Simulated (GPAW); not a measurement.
## Geometry or basis: what sets the conductance of an In chain with one Pd atom in line

How well does an In chain with one Pd atom in line conduct once its atoms have relaxed, and how much do cheaper levels lose?

Calculated with GPAW 26.7.0; GPAW LCAO, PAW setups; relaxation of the junction within the symmetry of its start, lead ends held, in the first sound run; inputs show where later runs differ.

## Step 1: Set-up

The cell holds 13 atoms: 12 In and 1 Pd. Cell: a = 9.000 Å, b = 9.000 Å, c = 37.824 Å, α = 90.0°, β = 90.0°, γ = 90.0°. Regions: left lead, 6 atoms (6 In); channel, 1 atom (1 Pd); right lead, 6 atoms (6 In). Vacuum lies along a and b. The structure is stacked along c, and the current runs across the ab planes.

Structure file:

```cif
data_structure
_symmetry_space_group_name_H-M 'P 1'
_symmetry_Int_Tables_number 1
_cell_length_a 9.0000
_cell_length_b 9.0000
_cell_length_c 37.8244
_cell_angle_alpha 90.000
_cell_angle_beta 90.000
_cell_angle_gamma 90.000
_cell_volume 3063.78
loop_
_atom_site_label
_atom_site_type_symbol
_atom_site_fract_x
_atom_site_fract_y
_atom_site_fract_z
_atom_site_occupancy
In1 In 0.50000 0.50000 0.03900 1
In2 In 0.50000 0.50000 0.11699 1
In3 In 0.50000 0.50000 0.19498 1
In4 In 0.50000 0.50000 0.27297 1
In5 In 0.50000 0.50000 0.35096 1
In6 In 0.50000 0.50000 0.42896 1
Pd7 Pd 0.50000 0.50000 0.50000 1
In8 In 0.50000 0.50000 0.57104 1
In9 In 0.50000 0.50000 0.64904 1
In10 In 0.50000 0.50000 0.72703 1
In11 In 0.50000 0.50000 0.80502 1
In12 In 0.50000 0.50000 0.88301 1
In13 In 0.50000 0.50000 0.96100 1
```

## Step 2: Relaxing the atoms

Transmission follows bond lengths closely, so the atoms between the held lead ends are relaxed first, within whatever symmetry the start has.

File run.py:

```python
import json
from ase import Atoms
from ase.constraints import FixAtoms
from ase.optimize import BFGS
from gpaw import GPAW, FermiDirac

device = Atoms(
    ['In', 'In', 'In', 'In', 'In', 'In', 'Pd', 'In', 'In', 'In', 'In', 'In', 'In'],
    positions=[
        [4.50000, 4.50000, 1.47500],
        [4.50000, 4.50000, 4.42500],
        [4.50000, 4.50000, 7.37500],
        [4.50000, 4.50000, 10.32500],
        [4.50000, 4.50000, 13.27500],
        [4.50000, 4.50000, 16.22500],
        [4.50000, 4.50000, 18.91220],
        [4.50000, 4.50000, 21.59940],
        [4.50000, 4.50000, 24.54940],
        [4.50000, 4.50000, 27.49940],
        [4.50000, 4.50000, 30.44940],
        [4.50000, 4.50000, 33.39940],
        [4.50000, 4.50000, 36.34940]],
    cell=[[9.0, 0.0, 0.0], [0.0, 9.0, 0.0], [0.0, 0.0, 37.8244]],
    pbc=True)

device.set_constraint(FixAtoms([0, 1, 2, 3, 4, 8, 9, 10, 11, 12]))
device.calc = GPAW(mode='lcao', basis='dzp', xc='PBE', h=0.18,
                   kpts={'size': (1, 1, 2), 'gamma': True},
                   symmetry={'tolerance': 1e-3, 'extra_ids': [1, 1, 1, 1, 1, 0, 0, 0, 1, 1, 1, 1, 1]},
                   occupations=FermiDirac(0.1), maxiter=250,
                   mixer=dict(beta=0.1, nmaxold=8, weight=100.0),
                   convergence=dict(density=0.0001), txt='relax.txt')
path = []
opt = BFGS(device, maxstep=0.15)
opt.attach(lambda: path.append((device.get_potential_energy(), device.positions.tolist(), device.get_forces().tolist())))
relaxed = bool(opt.run(fmax=0.05, steps=50))
json.dump(dict(relaxed=relaxed, path=path, positions=device.positions.tolist(), moments=device.get_magnetic_moments().tolist(),
               forces=device.get_forces(apply_constraint=False).tolist()), open('result.json', 'w'))
```

Launch:

```
> OMP_NUM_THREADS=1 OPENBLAS_NUM_THREADS=1 python run.py
```

The program printed:

```text
Step          Energy          fmax
BFGS:    0      -16.977386        0.758769
BFGS:    1      -16.993227        0.702311
BFGS:    2      -17.038900        0.457845
BFGS:    3      -17.058428        0.058548
BFGS:    4      -17.058773        0.055260
BFGS:    5      -16.958164        1.036261
BFGS:    6      -17.058612        0.028920
```

It took 6.6 min on 1 thread of Arm Neoverse V1, shared host; peak memory 1.7 GiB.

Step by step:

| step | energy less that of the first step (eV) | largest force (eV/Å) |
| --- | --- | --- |
| 1 | 0.0000 | 0.7588 |
| 2 | -0.0164 | 0.7023 |
| 3 | -0.0689 | 0.4578 |
| 4 | -0.0856 | 0.0585 |
| 5 | -0.0863 | 0.0553 |
| 6 | 0.0097 | 1.0363 |
| 7 | -0.0864 | 0.0289 |

The atoms that moved most (Å):

| atom | dx | dy | dz | length |
| --- | --- | --- | --- | --- |
| In8 | 0.000 | 0.000 | -0.104 | 0.104 |
| In6 | 0.000 | 0.000 | 0.104 | 0.104 |

The relaxation lowered the energy of the cell by 0.0864 eV (energies extrapolated to zero smearing; the optimiser's log prints free energies). The largest force left on a free atom is 0.029 eV/Å.

## Step 3: GPAW, dzp

Localised orbitals split the wire into layers that couple to their neighbours alone, which is what the Green's function method needs; double zeta with polarisation is the usual level for numbers.

This step: GPAW LCAO, PAW setups; Landauer transmission from Green's functions with principal layers (ASE), zero bias (GPAW 26.7.0).

File run.py:

```python
import json
import numpy as np
from ase import Atoms
from ase.transport.calculators import TransportCalculator
from gpaw import GPAW, FermiDirac
from gpaw.lcao.tools import get_lcao_hamiltonian
from scipy.linalg import eigh

# The junction with lead layers at both ends, along the third cell vector
device = Atoms(
    ['In', 'In', 'In', 'In', 'In', 'In', 'Pd', 'In', 'In', 'In', 'In', 'In', 'In'],
    positions=[
        [4.50000, 4.50000, 1.47500],
        [4.50000, 4.50000, 4.42500],
        [4.50000, 4.50000, 7.37500],
        [4.50000, 4.50000, 10.32500],
        [4.50000, 4.50000, 13.27500],
        [4.50000, 4.50000, 16.32863],
        [4.50000, 4.50000, 18.91220],
        [4.50000, 4.50000, 21.49577],
        [4.50000, 4.50000, 24.54940],
        [4.50000, 4.50000, 27.49940],
        [4.50000, 4.50000, 30.44940],
        [4.50000, 4.50000, 33.39940],
        [4.50000, 4.50000, 36.34940]],
    cell=[[9.0, 0.0, 0.0], [0.0, 9.0, 0.0], [0.0, 0.0, 37.8244]],
    pbc=True)

# One principal layer of the lead: the first 3 atoms of the device
lead = Atoms(
    ['In', 'In', 'In'],
    positions=[
        [4.50000, 4.50000, 1.47500],
        [4.50000, 4.50000, 4.42500],
        [4.50000, 4.50000, 7.37500]],
    cell=[[9.0, 0.0, 0.0], [0.0, 9.0, 0.0], [0.0, 0.0, 8.85]],
    pbc=True)

settings = dict(mode='lcao', basis='dzp', xc='PBE', h=0.2,
                occupations=FermiDirac(0.1), maxiter=250,
                mixer=dict(beta=0.1, nmaxold=8, weight=100.0),
                convergence=dict(density=0.0001))
energies = np.arange(-2, 2 + 1e-9, 0.025)
eta = 0.0001
n1, n2 = 1, 1
# k and -k transmit alike, so half of the mesh across the current serves
mesh = [(i, j) for i in range(n1) for j in range(n2) if (i, j) <= (-i % n1, -j % n2)]
weights = np.array([1 if (i, j) == (-i % n1, -j % n2) else 2 for i, j in mesh]) / (n1 * n2)

# [... helper functions left out ...]
fermi_lead = ground_state(lead, (1, 1, 13), 'lead.txt')
fermi_device = ground_state(device, (1, 1, 2), 'device.txt')
# [... loop over the mesh left out, but for ...]
        # Shift the lead onto the potential of the device's first layer
        shift = ((H[:, 0, 0] - H0[:, 0, 0]) / S0[0, 0]).real.mean()
# [...]
kT = 8.617333e-5 * 300
bias = [0.1, 0.2, 0.5, 1.0, 1.5, 2.0]
# [... integrals and printing left out ...]
```

The program printed:

```text
basis functions: device 303, principal layer 69
Fermi level: lead -2.2014 eV, device -2.2056 eV; lead shifted by -0.0048 eV
largest coupling past the next layer 1.88e-06 eV, largest misfit of the first layer 0.022 eV
  E-E_F (eV)   T (one spin)  [channel counts left out]
    -2.000    6.3448e-02
    -1.975    3.6135e-03
    -1.950    1.1898e-07
    -1.925    4.6324e-08
    -1.900    2.8293e-08
    -1.875    2.1389e-08
    -1.850    1.8606e-08
    -1.825    1.8089e-08
    -1.800    1.9461e-08
    -1.775    2.3237e-08
    -1.750    3.1325e-08
    -1.725    4.9666e-08
    -1.700    1.0226e-07
    -1.675    3.7586e-07
    -1.650    2.5104e-04
    -1.625    4.3674e-07
[...]
1.825    2.2840e+00
     1.850    2.2298e+00
     1.875    2.2579e+00
     1.900    2.2377e+00
     1.925    2.2183e+00
     1.950    2.1985e+00
     1.975    2.1782e+00
     2.000    2.1575e+00
conductance at 300 K: 1.2275 G0 a cell; thermopower -14.92 uV/K
current from the zero-bias T(E) at 0.1 V: 9.4395 uA
current from the zero-bias T(E) at 0.2 V: 18.481 uA
current from the zero-bias T(E) at 0.5 V: 42.387 uA
current from the zero-bias T(E) at 1.0 V: 79.441 uA
current from the zero-bias T(E) at 1.5 V: 116.4 uA
current from the zero-bias T(E) at 2.0 V: 160.32 uA
```

It took 78 s on 1 thread; peak memory 1.3 GiB.

Numbers from this step:

```
conductance                                    : 1.228 G₀
largest coupling past the next principal layer : 1.88e-6 eV
largest misfit of the first principal layer    : 0.02196 eV
shift that aligns the lead                     : -0.004801 eV
basis functions of the junction                : 303
basis functions of a principal layer           : 69
transmission at the Fermi level (one spin)     : 1.254
```

One spin. Table of transmission, zone mean by energy, zero at the Fermi level:

| energy (eV) | transmission, zone mean |
| --- | --- |
| -2.000 | 0.0634 |
| -1.800 | 1.9e-8 |
| -1.600 | 1.1e-7 |
| -1.400 | 1.8e-8 |
| -1.200 | 0.258 |
| -1.100 | 0.340 |
| -1.000 | 0.284 |
| -0.800 | 0.0346 |
| -0.600 | 0.0798 |
| -0.400 | 0.327 |
| -0.200 | 0.503 |
| 0.000 | 1.25 |
| 0.200 | 1.45 |
| 0.400 | 1.57 |
| 0.600 | 1.79 |
| 0.800 | 2.06 |
| 1.000 | 2.25 |
| 1.200 | 2.36 |
| 1.400 | 2.40 |
| 1.450 | 2.41 |
| 1.600 | 2.39 |
| 1.800 | 2.30 |
| 2.000 | 2.16 |

Not self-consistent under bias; the bias window is split evenly. Table of current through one cell, from the zero-bias transmission by bias:

| bias (V) | current through one cell, from the zero-bias transmission (μA) |
| --- | --- |
| 0.100 | 9.44 |
| 0.200 | 18.5 |
| 0.500 | 42.4 |
| 1.000 | 79.4 |
| 1.500 | 116 |
| 2.000 | 160 |

Table of transmission of the three most open eigenchannels by energy, zero at the Fermi level:

| energy (eV) | channel 1 | channel 2 | channel 3 |
| --- | --- | --- | --- |
| -2.000 | 0.0634 | 0 | 0 |
| -1.900 | 2.8e-8 | 0 | 0 |
| -1.800 | 1.9e-8 | 0 | 0 |
| -1.700 | 1.0e-7 | 0 | 0 |
| -1.600 | 1.1e-7 | 0 | 0 |
| -1.500 | 1.8e-8 | 0 | 0 |
| -1.400 | 1.8e-8 | 0 | 0 |
| -1.300 | 1.7e-7 | 0 | 0 |
| -1.200 | 0.258 | 0 | 0 |
| -1.100 | 0.340 | 0 | 0 |
| -1.000 | 0.284 | 0 | 0 |
| -0.900 | 0.157 | 0 | 0 |
| -0.800 | 0.0346 | 0 | 0 |
| -0.700 | 0.00351 | 0 | 0 |
| -0.600 | 0.0798 | 0 | 0 |
| -0.500 | 0.205 | 0 | 0 |
| -0.400 | 0.327 | 0 | 0 |
| -0.300 | 0.426 | 0 | 0 |
| -0.200 | 0.503 | 1.2e-9 | 1.2e-9 |
| -0.100 | 0.560 | 0.159 | 0.159 |
| 0.000 | 0.602 | 0.326 | 0.326 |
| 0.100 | 0.635 | 0.381 | 0.381 |
| 0.200 | 0.660 | 0.398 | 0.398 |
| 0.300 | 0.679 | 0.411 | 0.411 |
| 0.400 | 0.694 | 0.441 | 0.441 |
| 0.500 | 0.705 | 0.483 | 0.483 |
| 0.600 | 0.715 | 0.540 | 0.540 |
| 0.700 | 0.722 | 0.604 | 0.604 |
| 0.800 | 0.729 | 0.666 | 0.666 |
| 0.900 | 0.734 | 0.718 | 0.718 |
| 1.000 | 0.758 | 0.758 | 0.738 |
| 1.100 | 0.787 | 0.787 | 0.742 |
| 1.200 | 0.807 | 0.807 | 0.744 |
| 1.300 | 0.821 | 0.821 | 0.747 |
| 1.400 | 0.827 | 0.827 | 0.748 |
| 1.500 | 0.827 | 0.827 | 0.749 |
| 1.600 | 0.819 | 0.819 | 0.750 |
| 1.700 | 0.802 | 0.802 | 0.749 |
| 1.800 | 0.776 | 0.776 | 0.749 |
| 1.900 | 0.748 | 0.745 | 0.745 |
| 2.000 | 0.746 | 0.706 | 0.706 |

Couplings past the next layer reach 1.9e-6 eV, small enough to drop; the matrix elements of the cell's first layer differ from the bulk lead's by up to 0.022 eV. That layer keeps its own values in the calculation, and only beyond it is the lead taken as perfect. The Fermi levels of lead and junction count from different zeros of potential, one for each periodic cell; with both set to zero, the small remaining shift is what aligns them. By hand: G = 1.228 × 77.48 μS = 95.1 μS, a resistance of 10.5 kΩ; at 0.1 V a linear junction would pass 9.51 μA, and the integral over the bias window gives 9.44 μA.

## Step 4: Single-zeta polarised basis

The second zeta is dropped, the polarisation orbitals stay.

run.py, as its differences from that of step 3:

```diff
@@ -38,3 +38,3 @@
 
-settings = dict(mode='lcao', basis='dzp', xc='PBE', h=0.2,
+settings = dict(mode='lcao', basis='szp(dzp)', xc='PBE', h=0.2,
                 occupations=FermiDirac(0.1), maxiter=250,
```

The program printed:

```text
basis functions: device 183, principal layer 42
Fermi level: lead -2.3506 eV, device -2.3437 eV; lead shifted by -0.0056 eV
largest coupling past the next layer 1.86e-06 eV, largest misfit of the first layer 0.022 eV
  E-E_F (eV)   T (one spin)  channels
    -2.000    1.1402e-08    0.0000
    -1.975    9.1124e-09    0.0000
    -1.950    8.0279e-09    0.0000
    -1.925    7.6794e-09    0.0000
    -1.900    7.9299e-09    0.0000
    -1.875    8.8489e-09    0.0000
    -1.850    1.0760e-08    0.0000
    -1.825    1.4527e-08    0.0000
    -1.800    2.2642e-08    0.0000
    -1.775    4.4479e-08    0.0000
    -1.750    1.4299e-07    0.0000
    -1.725    5.6913e-06    0.0000
    -1.700    2.8658e-07    0.0000
    -1.675    5.8085e-08    0.0000
    -1.650    2.4735e-08    0.0000
    -1.625    1.4065e-08    0.0000
[...]
1.825    2.1205e+00    3.0000
     1.850    2.1562e+00    3.0000
     1.875    2.0893e+00    3.0000
     1.900    2.0675e+00    3.0000
     1.925    2.0461e+00    3.0000
     1.950    2.0243e+00    3.0000
     1.975    2.0021e+00    3.0000
     2.000    1.9795e+00    3.0000
conductance at 300 K: 1.138 G0 a cell; thermopower -15.91 uV/K
current from the zero-bias T(E) at 0.1 V: 8.7482 uA
current from the zero-bias T(E) at 0.2 V: 17.119 uA
current from the zero-bias T(E) at 0.5 V: 39.345 uA
current from the zero-bias T(E) at 1.0 V: 73.837 uA
current from the zero-bias T(E) at 1.5 V: 108.47 uA
current from the zero-bias T(E) at 2.0 V: 149.17 uA
```

Run time: 55 s. Hardware: 1 thread; peak memory 1.2 GiB.

This step gave:

| Property | Result |
| --- | --- |
| conductance | 1.138 G₀ |
| largest coupling past the next principal layer | 1.86e-6 eV |
| largest misfit of the first principal layer | 0.02242 eV |
| shift that aligns the lead | -0.005609 eV |
| basis functions of the junction | 183 |
| basis functions of a principal layer | 42 |
| transmission at the Fermi level (one spin) | 1.164 |
| open channels of the lead at the Fermi level (one spin) | 3 |

One spin. Table of transmission, zone mean by energy, zero at the Fermi level:

| energy (eV) | transmission, zone mean |
| --- | --- |
| -2.000 | 1.1e-8 |
| -1.900 | 7.9e-9 |
| -1.800 | 2.3e-8 |
| -1.700 | 2.9e-7 |
| -1.600 | 9.4e-9 |
| -1.500 | 4.5e-9 |
| -1.400 | 5.4e-9 |
| -1.300 | 2.2e-8 |
| -1.200 | 0.115 |
| -1.100 | 0.230 |
| -1.075 | 0.233 |
| -1.000 | 0.203 |
| -0.900 | 0.110 |
| -0.800 | 0.0210 |
| -0.700 | 0.00528 |
| -0.600 | 0.0754 |
| -0.500 | 0.188 |
| -0.400 | 0.301 |
| -0.300 | 0.396 |
| -0.200 | 0.470 |
| -0.100 | 0.794 |
| 0.000 | 1.16 |
| 0.100 | 1.31 |
| 0.200 | 1.36 |
| 0.300 | 1.40 |
| 0.400 | 1.47 |
| 0.500 | 1.56 |
| 0.600 | 1.68 |
| 0.700 | 1.81 |
| 0.800 | 1.94 |
| 0.900 | 2.04 |
| 1.000 | 2.12 |
| 1.100 | 2.19 |
| 1.200 | 2.23 |
| 1.300 | 2.26 |
| 1.400 | 2.27 |
| 1.425 | 2.27 |
| 1.500 | 2.27 |
| 1.600 | 2.24 |
| 1.700 | 2.20 |
| 1.800 | 2.14 |
| 1.900 | 2.07 |
| 2.000 | 1.98 |

Crossings of the lead's bands, unfolded to its shortest repeat. Table of open channels, zone mean by energy, zero at the Fermi level:

| energy (eV) | open channels, zone mean |
| --- | --- |
| -1.300 | 0 |
| -1.200 | 1 |
| -1.100 | 1 |
| -1.000 | 1 |
| -0.900 | 1 |
| -0.800 | 1 |
| -0.700 | 1 |
| -0.600 | 1 |
| -0.500 | 1 |
| -0.400 | 1 |
| -0.300 | 1 |
| -0.200 | 1 |
| -0.100 | 3 |
| 0.000 | 3 |
| 0.100 | 3 |
| 0.200 | 3 |
| 0.300 | 3 |
| 0.400 | 3 |
| 0.500 | 3 |
| 0.600 | 3 |
| 0.700 | 3 |
| 0.800 | 3 |
| 0.900 | 3 |
| 1.000 | 3 |
| 1.100 | 3 |
| 1.200 | 3 |
| 1.300 | 3 |
| 1.400 | 3 |
| 1.500 | 3 |
| 1.600 | 3 |
| 1.700 | 3 |
| 1.800 | 3 |
| 1.900 | 3 |
| 2.000 | 3 |

Not self-consistent under bias; the bias window is split evenly. Table of current through one cell, from the zero-bias transmission by bias:

| bias (V) | current through one cell, from the zero-bias transmission (μA) |
| --- | --- |
| 0.100 | 8.75 |
| 0.200 | 17.1 |
| 0.500 | 39.3 |
| 1.000 | 73.8 |
| 1.500 | 108 |
| 2.000 | 149 |

The transmission of the three most open eigenchannels by energy, zero at the Fermi level:

| energy (eV) | channel 1 | channel 2 | channel 3 |
| --- | --- | --- | --- |
| -1.300 | 2.2e-8 | 0 | 0 |
| -1.200 | 0.115 | 0 | 0 |
| -1.100 | 0.230 | 0 | 0 |
| -1.000 | 0.203 | 0 | 0 |
| -0.900 | 0.110 | 0 | 0 |
| -0.800 | 0.0210 | 0 | 0 |
| -0.700 | 0.00528 | 0 | 0 |
| -0.600 | 0.0754 | 0 | 0 |
| -0.500 | 0.188 | 0 | 0 |
| -0.400 | 0.301 | 0 | 0 |
| -0.300 | 0.396 | 0 | 0 |
| -0.200 | 0.470 | 5.0e-10 | 5.0e-10 |
| -0.100 | 0.527 | 0.133 | 0.133 |
| 0.000 | 0.571 | 0.297 | 0.297 |
| 0.100 | 0.604 | 0.351 | 0.351 |
| 0.200 | 0.630 | 0.365 | 0.365 |
| 0.300 | 0.651 | 0.375 | 0.375 |
| 0.400 | 0.667 | 0.402 | 0.402 |
| 0.500 | 0.680 | 0.442 | 0.442 |
| 0.600 | 0.691 | 0.495 | 0.495 |
| 0.700 | 0.700 | 0.556 | 0.556 |
| 0.800 | 0.707 | 0.614 | 0.614 |
| 0.900 | 0.713 | 0.664 | 0.664 |
| 1.000 | 0.719 | 0.703 | 0.703 |
| 1.100 | 0.732 | 0.732 | 0.723 |
| 1.200 | 0.752 | 0.752 | 0.727 |
| 1.300 | 0.765 | 0.765 | 0.729 |
| 1.400 | 0.770 | 0.770 | 0.732 |
| 1.500 | 0.767 | 0.767 | 0.733 |
| 1.600 | 0.755 | 0.755 | 0.734 |
| 1.700 | 0.734 | 0.734 | 0.734 |
| 1.800 | 0.734 | 0.703 | 0.703 |
| 1.900 | 0.733 | 0.667 | 0.667 |
| 2.000 | 0.732 | 0.624 | 0.624 |

The conductance, 1.14 G₀, lies 7.3 % below that of the dzp run.

## Step 5: GPAW, sz: basis = "sz(dzp)"

One function for each valence shell of the setup, as for a first survey of a large system.

run.py, as its differences from that of step 4:

```diff
@@ -38,3 +38,3 @@
 
-settings = dict(mode='lcao', basis='szp(dzp)', xc='PBE', h=0.2,
+settings = dict(mode='lcao', basis='sz(dzp)', xc='PBE', h=0.2,
                 occupations=FermiDirac(0.1), maxiter=250,
```

The program printed:

```text
basis functions: device 120, principal layer 27
Fermi level: lead -2.2681 eV, device -2.2652 eV; lead shifted by -0.0082 eV
largest coupling past the next layer 1.93e-06 eV, largest misfit of the first layer 0.023 eV
  E-E_F (eV)   T (one spin)  channels
    -2.000    3.1261e-01    1.0000
    -1.975    2.8104e-01    1.0000
    -1.950    2.4339e-01    1.0000
[...]
1.975    2.1145e+00    3.0000
     2.000    2.0900e+00    3.0000
conductance at 300 K: 1.2352 G0 a cell; thermopower -13.5 uV/K
current from the zero-bias T(E) at 0.1 V: 9.5024 uA
current from the zero-bias T(E) at 0.2 V: 18.62 uA
current from the zero-bias T(E) at 0.5 V: 42.558 uA
current from the zero-bias T(E) at 1.0 V: 79.132 uA
current from the zero-bias T(E) at 1.5 V: 115.8 uA
current from the zero-bias T(E) at 2.0 V: 158.44 uA
```

Run time: 50 s. Hardware: 1 thread; peak memory 1.1 GiB.

This step gave:

| Property | Result |
| --- | --- |
| conductance | 1.235 G₀ |
| largest coupling past the next principal layer | 1.93e-6 eV |
| largest misfit of the first principal layer | 0.02271 eV |
| shift that aligns the lead | -0.008209 eV |
| basis functions of the junction | 120 |
| basis functions of a principal layer | 27 |
| transmission at the Fermi level (one spin) | 1.260 |

One spin. The transmission, zone mean by energy, zero at the Fermi level:

energy (eV), transmission, zone mean and a bar:
```
   -2.000       0.31 ####
   -1.900       0.14 ##
   -1.800       0.00 
   -1.700       0.00 
   -1.600       0.00 
   -1.500       0.00 
   -1.400       0.00 
   -1.300       0.00 
   -1.200       0.20 ###
   -1.100       0.31 ####
   -1.000       0.25 ###
   -0.900       0.12 #
   -0.800       0.01 
   -0.700       0.02 
   -0.600       0.11 #
   -0.500       0.23 ###
   -0.400       0.34 ####
   -0.300       0.42 #####
   -0.200       0.49 ######
   -0.100       0.91 ############
    0.000       1.26 ################
    0.100       1.39 #################
    0.200       1.44 ##################
    0.300       1.49 ###################
    0.400       1.55 ####################
    0.500       1.65 #####################
    0.600       1.76 ######################
    0.700       1.89 ########################
    0.800       2.02 ##########################
    0.900       2.13 ###########################
    1.000       2.22 ############################
    1.100       2.29 #############################
    1.200       2.33 #############################
    1.300       2.36 ##############################
    1.400       2.37 ##############################
    1.450       2.38 ##############################
    1.500       2.37 ##############################
    1.600       2.36 ##############################
    1.700       2.32 #############################
    1.800       2.26 #############################
    1.900       2.19 ############################
    2.000       2.09 ##########################
```

The conductance, 1.24 G₀, lies 0.6 % above that of the dzp run.

(Part 1 of 2 ends here.)

[Logs are printed without paths, hosts, clocks, repeated set-up lines and the standing remarks that a program may print on its own settings, such as how far it seeks lower states.]

[Hosts, paths, dates, database ids (printed as entryN), source tags and the programs' standing remarks are cut or masked in the printed files.]
